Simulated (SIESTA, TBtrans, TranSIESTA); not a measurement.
# Green-function transport: Au(111) with the stacking steps - + - + -, part 2 of 4

Aim: how much does the transmission of Au(111) with the stacking steps - + - + - hang on the level of theory, and what does each level cost? The current runs along the third cell vector; the first and last atoms are layers of the leads.

SIESTA 5.4.2, TranSIESTA 5.4.2 and TBtrans 5.4.2; PBE, numerical atomic orbitals (DZP), PseudoDojo norm-conserving files converted to PSML; other levels are named step by step (the session's first sound run).

So far. Step 2 (The electrode): SIESTA lists orbital radii in bohr. The longest on the lead's atoms, 6.13 bohr, is 3.24 Å, so two such orbitals overlap up to 6.49 Å; the nearest atoms of layers two apart are 9.78 Å apart. The projectors of the pseudopotentials let the Hamiltonian reach a little farther than the overlap. Step 3 (Self-consistent junction, 0 V, case PBE, DZP): The open region is not held to a fixed charge; it ends 0.0023 electron over neutrality, which is small.

## Step 4: Transmission at zero bias, case PBE, DZP

This step: PBE, numerical atomic orbitals (DZP), PseudoDojo norm-conserving files converted to PSML; open system by non-equilibrium Green functions (TBtrans 5.4.2).

T(E) comes from the Green function of the saved Hamiltonian with both leads attached, energy by energy.

TBT.fdf reads:

```
TS.Voltage 0 eV
%block TBT.k
  18 0 0 0.0
  0 18 0 0.0
  0 0 1 0.0
%endblock TBT.k
%block TBT.Contour.line
  from -1.02 eV to 1.02 eV
  delta 0.04 eV
  method mid-rule
%endblock TBT.Contour.line
TBT.T.Bulk true
TBT.DOS.Gf true
TBT.T.Eig 0
TBT.Elecs.Eta 0.0001 eV
%include DEV.fdf
```

The run is started by

```sh
$ OMP_NUM_THREADS=1 mpirun -n 4 tbtrans TBT.fdf > dzp.tbt0.out
```

Output:

```text
[set-up: chosen lines alone; mixer, timer, moment and ruler lines and repeats of a warning are left out throughout]
                           *  WELCOME TO TBtrans  *
reinit: Reading from file TBT.fdf
reinit: System Label: DEV
tbt: Number of transport k-points = 164
tbt: Electronic temperature (reference)             =  300.0000 K
tbt: No applied bias
tbt:           >> Electrodes <<
tbt: >> Left
tbt:   Chemical shift                               =    0.000000 eV
tbt:   Electronic temperature                       =  300.000000 K
tbt:   Electrode self-energy imaginary Eta          =  0.1000E-03 eV
tbt: >> Right
tbt:   Chemical shift                               =    0.000000 eV
tbt:   Electronic temperature                       =  300.000000 K
tbt:   Electrode self-energy imaginary Eta          =  0.1000E-03 eV
ts:              >> TBtrans contour <<
 Left principal cell is perfect!
 Right principal cell is perfect!
Region (12): [A]-device
  [ 4 -- 15 ]
  [ 1 -- 3 ]
  [ 4 -- 5 ]
  [ 16 -- 18 ]
  [ 14 -- 15 ]
Region (7): [TRI] device region
tbt: [memory] sum of electrode and sparse: 4.367 MB
tbt: Estimated file size of DEV.TBT.nc: 11.017 MB
[...]
Currents (ensure entire Fermi function window):
Left -> Right, V [V] / I [A]:  0.00000     V /  0.00000     A
Left -> Right, V [V] / P [W]:  0.00000     V /  0.00000     W
```

The job ended after 51 s (4 MPI ranks of Arm Neoverse V1, shared host; peak memory 0.18 GiB).

Numbers from this step:

```
transmission at the Fermi level : 0.7597
open channels of the lead       : 0.8053
conductance                     : 0.7610 G₀
conductance per area            : 7.83e14 S/m²
```

One spin. Transmission against energy, zero at the Fermi level:

| energy (eV) | transmission |
| --- | --- |
| -1.000 | 0.634 |
| -0.920 | 0.650 |
| -0.880 | 0.648 |
| -0.800 | 0.646 |
| -0.720 | 0.651 |
| -0.640 | 0.669 |
| -0.600 | 0.665 |
| -0.520 | 0.662 |
| -0.440 | 0.662 |
| -0.360 | 0.663 |
| -0.320 | 0.665 |
| -0.240 | 0.734 |
| -0.160 | 0.741 |
| -0.120 | 0.758 |
| -0.040 | 0.756 |
| 0.000 | 0.760 |
| 0.040 | 0.764 |
| 0.120 | 0.788 |
| 0.160 | 0.796 |
| 0.240 | 0.798 |
| 0.320 | 0.791 |
| 0.360 | 0.793 |
| 0.440 | 0.795 |
| 0.520 | 0.782 |
| 0.600 | 0.810 |
| 0.640 | 0.829 |
| 0.720 | 0.828 |
| 0.800 | 0.861 |
| 0.880 | 0.876 |
| 0.920 | 0.875 |
| 1.000 | 0.876 |

At the mean Fermi level; k in fractions of b1, b2. Transmission by k, the first 40 of 164 rows:

| k1 | k2 | weight | t |
| --- | --- | --- | --- |
| -0.4444 | 1.98e-17 | 0.006173 | 0.9991 |
| -0.3889 | -1.18e-17 | 0.006173 | 0.9999 |
| -0.3333 | 2.73e-17 | 0.006173 | 0.9998 |
| -0.2778 | 9.77e-18 | 0.006173 | 0.9999 |
| -0.2222 | 9.89e-18 | 0.006173 | 0.9999 |
| -0.1667 | 1.37e-17 | 0.006173 | 0.9999 |
| -0.1111 | 4.95e-18 | 0.006173 | 0.9995 |
| -0.05556 | 2.47e-18 | 0.006173 | 3.61e-9 |
| 0 | 0 | 0.003086 | 3.03e-11 |
| 0.5 | 1.93e-17 | 0.003086 | 0.0484 |
| -0.4444 | 0.05556 | 0.006173 | 0.03579 |
| -0.3889 | 0.05556 | 0.006173 | 0.9994 |
| -0.3333 | 0.05556 | 0.006173 | 0.9998 |
| -0.2778 | 0.05556 | 0.006173 | 0.9998 |
| -0.2222 | 0.05556 | 0.006173 | 0.9999 |
| -0.1667 | 0.05556 | 0.006173 | 0.9999 |
| -0.1111 | 0.05556 | 0.006173 | 0.9998 |
| -0.05556 | 0.05556 | 0.006173 | 0.9989 |
| 0 | 0.05556 | 0.006173 | 3.61e-9 |
| 0.05556 | 0.05556 | 0.006173 | 3.61e-9 |
| 0.1111 | 0.05556 | 0.006173 | 0.9989 |
| 0.1667 | 0.05556 | 0.006173 | 0.9999 |
| 0.2222 | 0.05556 | 0.006173 | 0.9999 |
| 0.2778 | 0.05556 | 0.006173 | 0.9999 |
| 0.3333 | 0.05556 | 0.006173 | 0.9998 |
| 0.3889 | 0.05556 | 0.006173 | 0.9999 |
| 0.4444 | 0.05556 | 0.006173 | 0.9994 |
| 0.5 | 0.05556 | 0.006173 | 0.03572 |
| -0.4444 | 0.1111 | 0.006173 | 6.30e-16 |
| -0.3889 | 0.1111 | 0.006173 | 0.9728 |
| -0.3333 | 0.1111 | 0.006173 | 0.9999 |
| -0.2778 | 0.1111 | 0.006173 | 0.9995 |
| -0.2222 | 0.1111 | 0.006173 | 0.9999 |
| -0.1667 | 0.1111 | 0.006173 | 0.9999 |
| -0.1111 | 0.1111 | 0.006173 | 0.9999 |
| -0.05556 | 0.1111 | 0.006173 | 0.9999 |
| 0 | 0.1111 | 0.006173 | 0.9995 |
| 0.05556 | 0.1111 | 0.006173 | 0.9989 |
| 0.1111 | 0.1111 | 0.006173 | 0.9995 |
| 0.1667 | 0.1111 | 0.006173 | 0.9998 |

Mulliken DOS an atom, one spin over height of the atomic layer and energy from the Fermi level.

Ten even steps from '_' (0.084 states/eV) to '@' (0.328 states/eV), each cell a mean:
```
::::..::....::..::....::
::::::::----::::::::::::
--------====------::::::
==----::::::::------====
==----::::::::----====--
::....________......::::
......________..........
........................
......::::::::..........
....::::....::::........
....::::....::::......::
::::::::::::::::::::..::
----====++++====----::::
++++++========++++++====
++==--......::--++##@@@@
..________________......
________________________
________....____________
......::::::::....____..
........................
::::::::....::::::::..::
--======----======------
```
Columns: height of the atomic layer (Å) from 8.43 to 34.9; rows upwards: energy from the Fermi level (eV) from -1 to 1.

One spin. The open channels of the lead by energy, zero at the Fermi level:

| energy (eV) | open channels of the lead |
| --- | --- |
| -1.000 | 0.669 |
| -0.960 | 0.669 |
| -0.880 | 0.670 |
| -0.840 | 0.670 |
| -0.800 | 0.670 |
| -0.720 | 0.670 |
| -0.680 | 0.670 |
| -0.640 | 0.670 |
| -0.560 | 0.676 |
| -0.520 | 0.676 |
| -0.440 | 0.713 |
| -0.400 | 0.713 |
| -0.360 | 0.750 |
| -0.280 | 0.824 |
| -0.240 | 0.824 |
| -0.200 | 0.824 |
| -0.120 | 0.805 |
| -0.080 | 0.805 |
| -0.040 | 0.805 |
| 0.000 | 0.805 |
| 0.040 | 0.805 |
| 0.080 | 0.805 |
| 0.120 | 0.805 |
| 0.200 | 0.805 |
| 0.240 | 0.805 |
| 0.280 | 0.805 |
| 0.360 | 0.805 |
| 0.400 | 0.805 |
| 0.440 | 0.805 |
| 0.520 | 0.805 |
| 0.560 | 0.824 |
| 0.640 | 0.861 |
| 0.680 | 0.896 |
| 0.720 | 0.879 |
| 0.800 | 0.879 |
| 0.840 | 0.879 |
| 0.880 | 0.879 |
| 0.960 | 0.879 |
| 1.000 | 0.879 |

One spin; device region. Density of states, device against energy, zero at the Fermi level; read off at these points:

energy (eV), density of states, device (states/eV) and a bar from the least value:
```
   -1.000       2.40 #####################
   -0.920       1.78 ###########
   -0.800       1.46 ######
   -0.720       1.36 ####
   -0.680       1.58 ########
   -0.600       1.20 #
   -0.520       1.12 
   -0.440       1.18 #
   -0.320       2.93 ##############################
   -0.240       2.45 ######################
   -0.160       2.38 #####################
   -0.040       1.70 ##########
    0.000       1.64 #########
    0.040       1.61 ########
    0.160       1.53 #######
    0.240       1.49 ######
    0.320       1.38 ####
    0.440       1.36 ####
    0.520       1.34 ####
    0.600       2.20 ##################
    0.720       2.19 ##################
    0.800       2.00 ###############
    0.920       1.66 #########
    1.000       1.58 ########
```

The conductance is 0.761 G0. By hand: With G0 = 2e²/h = 77.48 µS, G = 0.761 × 77.48 µS = 59.0 µS, a resistance of 17.0 kΩ a cell. Per area that is a resistance of 0.00128 Ω µm², or 0.0704 fΩ m² once the contact resistance of the lead's 0.8054 channels (thermal mean) is taken off.

## Step 5: The junction at zero bias, case basis TZP, energy shift 0.002 Ry

This step: PBE, numerical atomic orbitals (TZP), PseudoDojo norm-conserving files converted to PSML; open system by non-equilibrium Green functions (TranSIESTA 5.4.2).

Changed here: basis TZP, energy shift 0.002 Ry. A smaller basis is cheaper as a rule and a larger one more complete; the conductance shows what that is worth. The electrode was run again at this level first.

DEV.fdf reads:

```
SystemLabel DEV
NumberOfAtoms 18
NumberOfSpecies 1
%block ChemicalSpeciesLabel
  1 79 Au
%endblock ChemicalSpeciesLabel
LatticeConstant 1.0 Ang
%block LatticeVectors
  2.948635 0.000000 0.000000
  1.474318 2.553593 0.000000
  0.000000 0.000000 43.335911
%endblock LatticeVectors
AtomicCoordinatesFormat Ang
%block AtomicCoordinatesAndAtomicSpecies
  0.000000 0.000000 1.203775 1
  1.474318 0.851198 3.611326 1
  2.948635 1.702395 6.018877 1
  0.000000 0.000000 8.426427 1
  1.474318 0.851198 10.833978 1
  2.948635 1.702395 13.241528 1
  1.474318 0.851198 15.649079 1
  2.948635 1.702395 18.056630 1
  1.474318 0.851198 20.464180 1
  2.948635 1.702395 22.871731 1
  1.474318 0.851198 25.279282 1
  2.948635 1.702395 27.686832 1
  0.000000 0.000000 30.094383 1
  1.474318 0.851198 32.501933 1
  2.948635 1.702395 34.909484 1
  0.000000 0.000000 37.317035 1
  1.474318 0.851198 39.724585 1
  2.948635 1.702395 42.132136 1
%endblock AtomicCoordinatesAndAtomicSpecies
XC.Functional GGA
XC.Authors PBE
PAO.BasisSize TZP
PAO.EnergyShift 0.002 Ry
PAO.SplitNorm 0.15
Mesh.Cutoff 300 Ry
ElectronicTemperature 300 K
Spin non-polarized
MaxSCFIterations 200
SCF.MustConverge true
SCF.DM.Tolerance 0.002
SCF.H.Tolerance 0.03 eV
TS.SCF.DM.Tolerance 0.0001
TS.SCF.H.Tolerance 2.205e-04 Ry
SCF.Mixer.Method Pulay
SCF.Mixer.Weight 0.05
SCF.Mixer.History 10
WriteMullikenPop 1
%block kgrid.MonkhorstPack
  10 0 0 0.0
  0 10 0 0.0
  0 0 2 0.0
%endblock kgrid.MonkhorstPack
%block TS.Elecs
  Left
  Right
%endblock TS.Elecs
%block TS.Elec.Left
  HS ELEC.TSHS
  DM-init bulk
  chemical-potential Left
  semi-inf-direction -A3
  electrode-position 1
  bulk true
  Eta 0.0001 eV
  Out-of-core true
  tbt.Out-of-core false
%endblock TS.Elec.Left
%block TS.Elec.Right
  HS ELEC.TSHS
  DM-init bulk
  chemical-potential Right
  semi-inf-direction +A3
  electrode-position end -1
  bulk true
  Eta 0.0001 eV
  Out-of-core true
  tbt.Out-of-core false
%endblock TS.Elec.Right
%block TS.ChemPots
  Left
  Right
%endblock TS.ChemPots
%block TS.ChemPot.Left
  mu V/2
  contour.eq
    begin
      C-Left
      T-Left
    end
%endblock TS.ChemPot.Left
%block TS.Contour.C-Left
  part circle
  from -130.0 eV + V/2 to -10 kT + V/2
  points 40
  method g-legendre
%endblock TS.Contour.C-Left
%block TS.Contour.T-Left
  part tail
  from prev to inf
  points 10
  method g-fermi
%endblock TS.Contour.T-Left
%block TS.ChemPot.Right
  mu -V/2
  contour.eq
    begin
      C-Right
      T-Right
    end
%endblock TS.ChemPot.Right
%block TS.Contour.C-Right
  part circle
  from -130.0 eV - V/2 to -10 kT - V/2
  points 40
  method g-legendre
%endblock TS.Contour.C-Right
%block TS.Contour.T-Right
  part tail
  from prev to inf
  points 10
  method g-fermi
%endblock TS.Contour.T-Right
TS.Elecs.Neglect.Principal true
TS.Contours.Eq.Pole 2.5 eV
%block TS.Contours.nEq
  neq
%endblock TS.Contours.nEq
%block TS.Contour.nEq.neq
  part line
  from -|V|/2 - 5 kT to |V|/2 + 5 kT
  delta 0.02 eV
  method mid-rule
%endblock TS.Contour.nEq.neq
Diag.ParallelOverK true
SaveElectrostaticPotential true
DM.UseSaveDM true
SolutionMethod transiesta
TS.Voltage 0 eV
TS.SCF.dQ.Converge false
TS.Contours.nEq.Eta 0.005 eV
```

The run is started by

```sh
$ OMP_NUM_THREADS=1 mpirun -n 4 siesta DEV.fdf > long.scf0.out
```

Output:

```text
[...]
initatomlists: Number of atoms, orbitals, and projectors:     18   450   450
siesta: k-grid: Number of k-points = 116
ts: Voltage                                         =    0.0000 Volts
Attempting to read DM, EDM from TSDE file... Failed...
Attempting to read DM from file... Failed...
InitMesh: MESH = 30 x 30 x 480 = 432000
[...]
iscf     Eharris(eV)        E_KS(eV)     FreeEng(eV)     dDmax    Ef(eV) dHmax(eV)
[...]
ts-scf:   16   -79920.571846   -79920.582884   -79920.582884  0.000304 -3.803574  0.003818
[...]
ts-scf:   18   -79920.581369   -79920.580331   -79920.580331  0.000150 -3.803574  0.002381
ts-q:   227.899    56.901     0.101    56.901     0.102  0.273E-02
ts-scf:   19   -79920.580215   -79920.580251   -79920.580251  0.000069 -3.803574  0.001111
[...]
SCF Convergence by DM+H criterion
max |DM_out - DM_in|         :     0.0000693737
max |H_out - H_in|      (eV) :     0.0011105151
     Q(TS) - Q(dev)          :     0.0027268442
SCF cycle converged after 19 iterations
Total charge                  [Q]  :    342.00273
Excess charge                [dQ]  :  2.72684E-03
siesta:         Total =  -72582.067320
siesta:         Fermi =      -3.803574
Job completed
```

Wall time 9 min (4 MPI ranks); peak memory 1.2 GiB.

The open region is not held to a fixed charge; it ends 0.0027 electron over neutrality, which is small.

## Step 6: T(E) at 0 V, case basis TZP, energy shift 0.002 Ry

This step: PBE, numerical atomic orbitals (TZP), PseudoDojo norm-conserving files converted to PSML; open system by non-equilibrium Green functions (TBtrans 5.4.2).

TBT.fdf is that of step 4.

The run is started by

```sh
$ OMP_NUM_THREADS=1 mpirun -n 4 tbtrans TBT.fdf > long.tbt0.out
```

Output:

```text
[set-up: chosen lines alone; mixer, timer, moment and ruler lines and repeats of a warning are left out throughout]
                           *  WELCOME TO TBtrans  *
reinit: Reading from file TBT.fdf
reinit: System Label: DEV
tbt: Number of transport k-points = 164
tbt: Electronic temperature (reference)             =  300.0000 K
tbt: No applied bias
tbt:           >> Electrodes <<
tbt: >> Left
tbt:   Chemical shift                               =    0.000000 eV
tbt:   Electronic temperature                       =  300.000000 K
[...]
tbt:   Electronic temperature                       =  300.000000 K
tbt:   Electrode self-energy imaginary Eta          =  0.1000E-03 eV
ts:              >> TBtrans contour <<
 Left principal cell is perfect!
 Right principal cell is perfect!
Region (12): [A]-device
  [ 4 -- 15 ]
  [ 1 -- 3 ]
  [ 4 -- 6 ]
  [ 16 -- 18 ]
  [ 13 -- 15 ]
Region (5): [TRI] device region
tbt: [memory] sum of electrode and sparse: 11.331 MB
tbt: Estimated file size of DEV.TBT.nc: 14.464 MB
[...]
Currents (ensure entire Fermi function window):
Left -> Right, V [V] / I [A]:  0.00000     V /  0.00000     A
Left -> Right, V [V] / P [W]:  0.00000     V /  0.00000     W
```

Wall time 2 min (4 MPI ranks); peak memory 0.21 GiB.

One spin. Table of transmission by energy, zero at the Fermi level:

| energy (eV) | transmission |
| --- | --- |
| -1.000 | 0.638 |
| -0.960 | 0.649 |
| -0.880 | 0.647 |
| -0.840 | 0.646 |
| -0.800 | 0.647 |
| -0.720 | 0.652 |
| -0.680 | 0.665 |
| -0.640 | 0.669 |
| -0.560 | 0.664 |
| -0.520 | 0.663 |
| -0.440 | 0.662 |
| -0.400 | 0.662 |
| -0.360 | 0.663 |
| -0.280 | 0.715 |
| -0.240 | 0.739 |
| -0.200 | 0.741 |
| -0.120 | 0.756 |
| -0.080 | 0.754 |
| -0.040 | 0.757 |
| 0.000 | 0.760 |
| 0.040 | 0.764 |
| 0.080 | 0.773 |
| 0.120 | 0.786 |
| 0.200 | 0.795 |
| 0.240 | 0.796 |
| 0.280 | 0.795 |
| 0.360 | 0.795 |
| 0.400 | 0.796 |
| 0.440 | 0.797 |
| 0.520 | 0.782 |
| 0.560 | 0.791 |
| 0.640 | 0.833 |
| 0.680 | 0.840 |
| 0.720 | 0.852 |
| 0.800 | 0.876 |
| 0.840 | 0.878 |
| 0.880 | 0.877 |
| 0.960 | 0.877 |
| 1.000 | 0.877 |

The conductance is 0.762 G0, within 0.5 % of that of the case PBE, DZP. Per area that is a resistance of 0.00128 Ω µm², or 0.0694 fΩ m² once the contact resistance of the lead's 0.8054 channels (thermal mean) is taken off.

## Step 7: The junction at zero bias, case basis SZP

This step: PBE, numerical atomic orbitals (SZP), PseudoDojo norm-conserving files converted to PSML; open system by non-equilibrium Green functions (TranSIESTA 5.4.2).

Changed here: basis SZP. A smaller basis is cheaper as a rule and a larger one more complete; the conductance shows what that is worth. The electrode was run again at this level first.

DEV.fdf, as its differences from that of step 5:

```diff
@@ -35,4 +35,4 @@
 XC.Authors PBE
-PAO.BasisSize TZP
-PAO.EnergyShift 0.002 Ry
+PAO.BasisSize SZP
+PAO.EnergyShift 0.01 Ry
 PAO.SplitNorm 0.15
```

The run is started by

```sh
$ OMP_NUM_THREADS=1 mpirun -n 4 siesta DEV.fdf > szp.scf0.out
```

Output:

```text
[...]
initatomlists: Number of atoms, orbitals, and projectors:     18   234   450
siesta: k-grid: Number of k-points = 116
ts: Voltage                                         =    0.0000 Volts
Attempting to read DM, EDM from TSDE file... Failed...
Attempting to read DM from file... Failed...
InitMesh: MESH = 30 x 30 x 480 = 432000
[...]
iscf     Eharris(eV)        E_KS(eV)     FreeEng(eV)     dDmax    Ef(eV) dHmax(eV)
[...]
ts-scf:   10   -79867.056859   -79867.057656   -79867.057656  0.000051 -2.843535  0.025565
[...]
ts-scf:   12   -79867.058100   -79867.057397   -79867.057397  0.000050 -2.843535  0.004076
ts-q:   227.455    56.454     0.547    56.454     0.547  0.235E-02
ts-scf:   13   -79867.057375   -79867.057418   -79867.057418  0.000008 -2.843535  0.001005
[...]
SCF Convergence by DM+H criterion
max |DM_out - DM_in|         :     0.0000082300
max |H_out - H_in|      (eV) :     0.0010053161
     Q(TS) - Q(dev)          :     0.0023457240
SCF cycle converged after 13 iterations
Total charge                  [Q]  :    342.00235
Excess charge                [dQ]  :  2.34572E-03
siesta:         Total =  -72557.975095
siesta:         Fermi =      -2.843535
Job completed
```

Elapsed: 87 s, on 4 MPI ranks; peak memory 0.8 GiB.

The open region is not held to a fixed charge; it ends 0.0024 electron over neutrality, which is small.

## Step 8: T(E) at 0 V, case basis SZP

This step: PBE, numerical atomic orbitals (SZP), PseudoDojo norm-conserving files converted to PSML; open system by non-equilibrium Green functions (TBtrans 5.4.2).

TBT.fdf is that of step 6.

The run is started by

```sh
$ OMP_NUM_THREADS=1 mpirun -n 4 tbtrans TBT.fdf > szp.tbt0.out
```

Output:

```text
[set-up: chosen lines alone; mixer, timer, moment and ruler lines and repeats of a warning are left out throughout]
                           *  WELCOME TO TBtrans  *
reinit: Reading from file TBT.fdf
reinit: System Label: DEV
tbt: Number of transport k-points = 164
tbt: Electronic temperature (reference)             =  300.0000 K
tbt: No applied bias
tbt:           >> Electrodes <<
tbt: >> Left
tbt:   Chemical shift                               =    0.000000 eV
tbt:   Electronic temperature                       =  300.000000 K
[...]
tbt:   Electronic temperature                       =  300.000000 K
tbt:   Electrode self-energy imaginary Eta          =  0.1000E-03 eV
ts:              >> TBtrans contour <<
 Left principal cell is perfect!
 Right principal cell is perfect!
Region (12): [A]-device
  [ 4 -- 15 ]
  [ 1 -- 3 ]
  [ 4 -- 5 ]
  [ 16 -- 18 ]
  [ 14 -- 15 ]
Region (7): [TRI] device region
tbt: [memory] sum of electrode and sparse: 2.666 MB
tbt: Estimated file size of DEV.TBT.nc: 7.570 MB
[...]
Currents (ensure entire Fermi function window):
Left -> Right, V [V] / I [A]:  0.00000     V /  0.00000     A
Left -> Right, V [V] / P [W]:  0.00000     V /  0.00000     W
```

It took 21 s on 4 MPI ranks; peak memory 0.19 GiB.

One spin. The transmission by energy, zero at the Fermi level:

| energy (eV) | transmission |
| --- | --- |
| -1.000 | 0.650 |
| -0.920 | 0.648 |
| -0.800 | 0.650 |
| -0.720 | 0.668 |
| -0.600 | 0.665 |
| -0.520 | 0.663 |
| -0.440 | 0.662 |
| -0.320 | 0.678 |
| -0.240 | 0.739 |
| -0.160 | 0.758 |
| -0.040 | 0.758 |
| 0.000 | 0.762 |
| 0.040 | 0.770 |
| 0.160 | 0.797 |
| 0.200 | 0.798 |
| 0.240 | 0.794 |
| 0.320 | 0.791 |
| 0.440 | 0.778 |
| 0.520 | 0.782 |
| 0.600 | 0.784 |
| 0.720 | 0.786 |
| 0.800 | 0.853 |
| 0.920 | 0.873 |
| 1.000 | 0.875 |

The conductance is 0.764 G0, within 0.5 % of that of the case PBE, DZP. By hand: Mott's formula S = −(π²k²T/3e) d ln T/dE has the factor 7.33 µV/K × eV at 300 K; T(−0.05 eV) = 0.7571 and T(+0.05 eV) = 0.7728 give a slope of 0.205 per eV and S ≈ -1.50 µV/K, against -1.53 from the full integral. Per area that is a resistance of 0.00127 Ω µm², or 0.0648 fΩ m² once the contact resistance of the lead's 0.8053 channels (thermal mean) is taken off.

(Continued in part 3 of 4.)

[Logs are printed without paths, hosts, clocks, repeated set-up lines and the standing remarks that a program may print on its own settings, such as how far it seeks lower states.]

[Hosts, paths, dates, database ids (printed as entryN), source tags and the programs' standing remarks are cut or masked in the printed files.]

[The hand estimate by Mott's formula is printed only where it lies within 25 % of the full integral.]
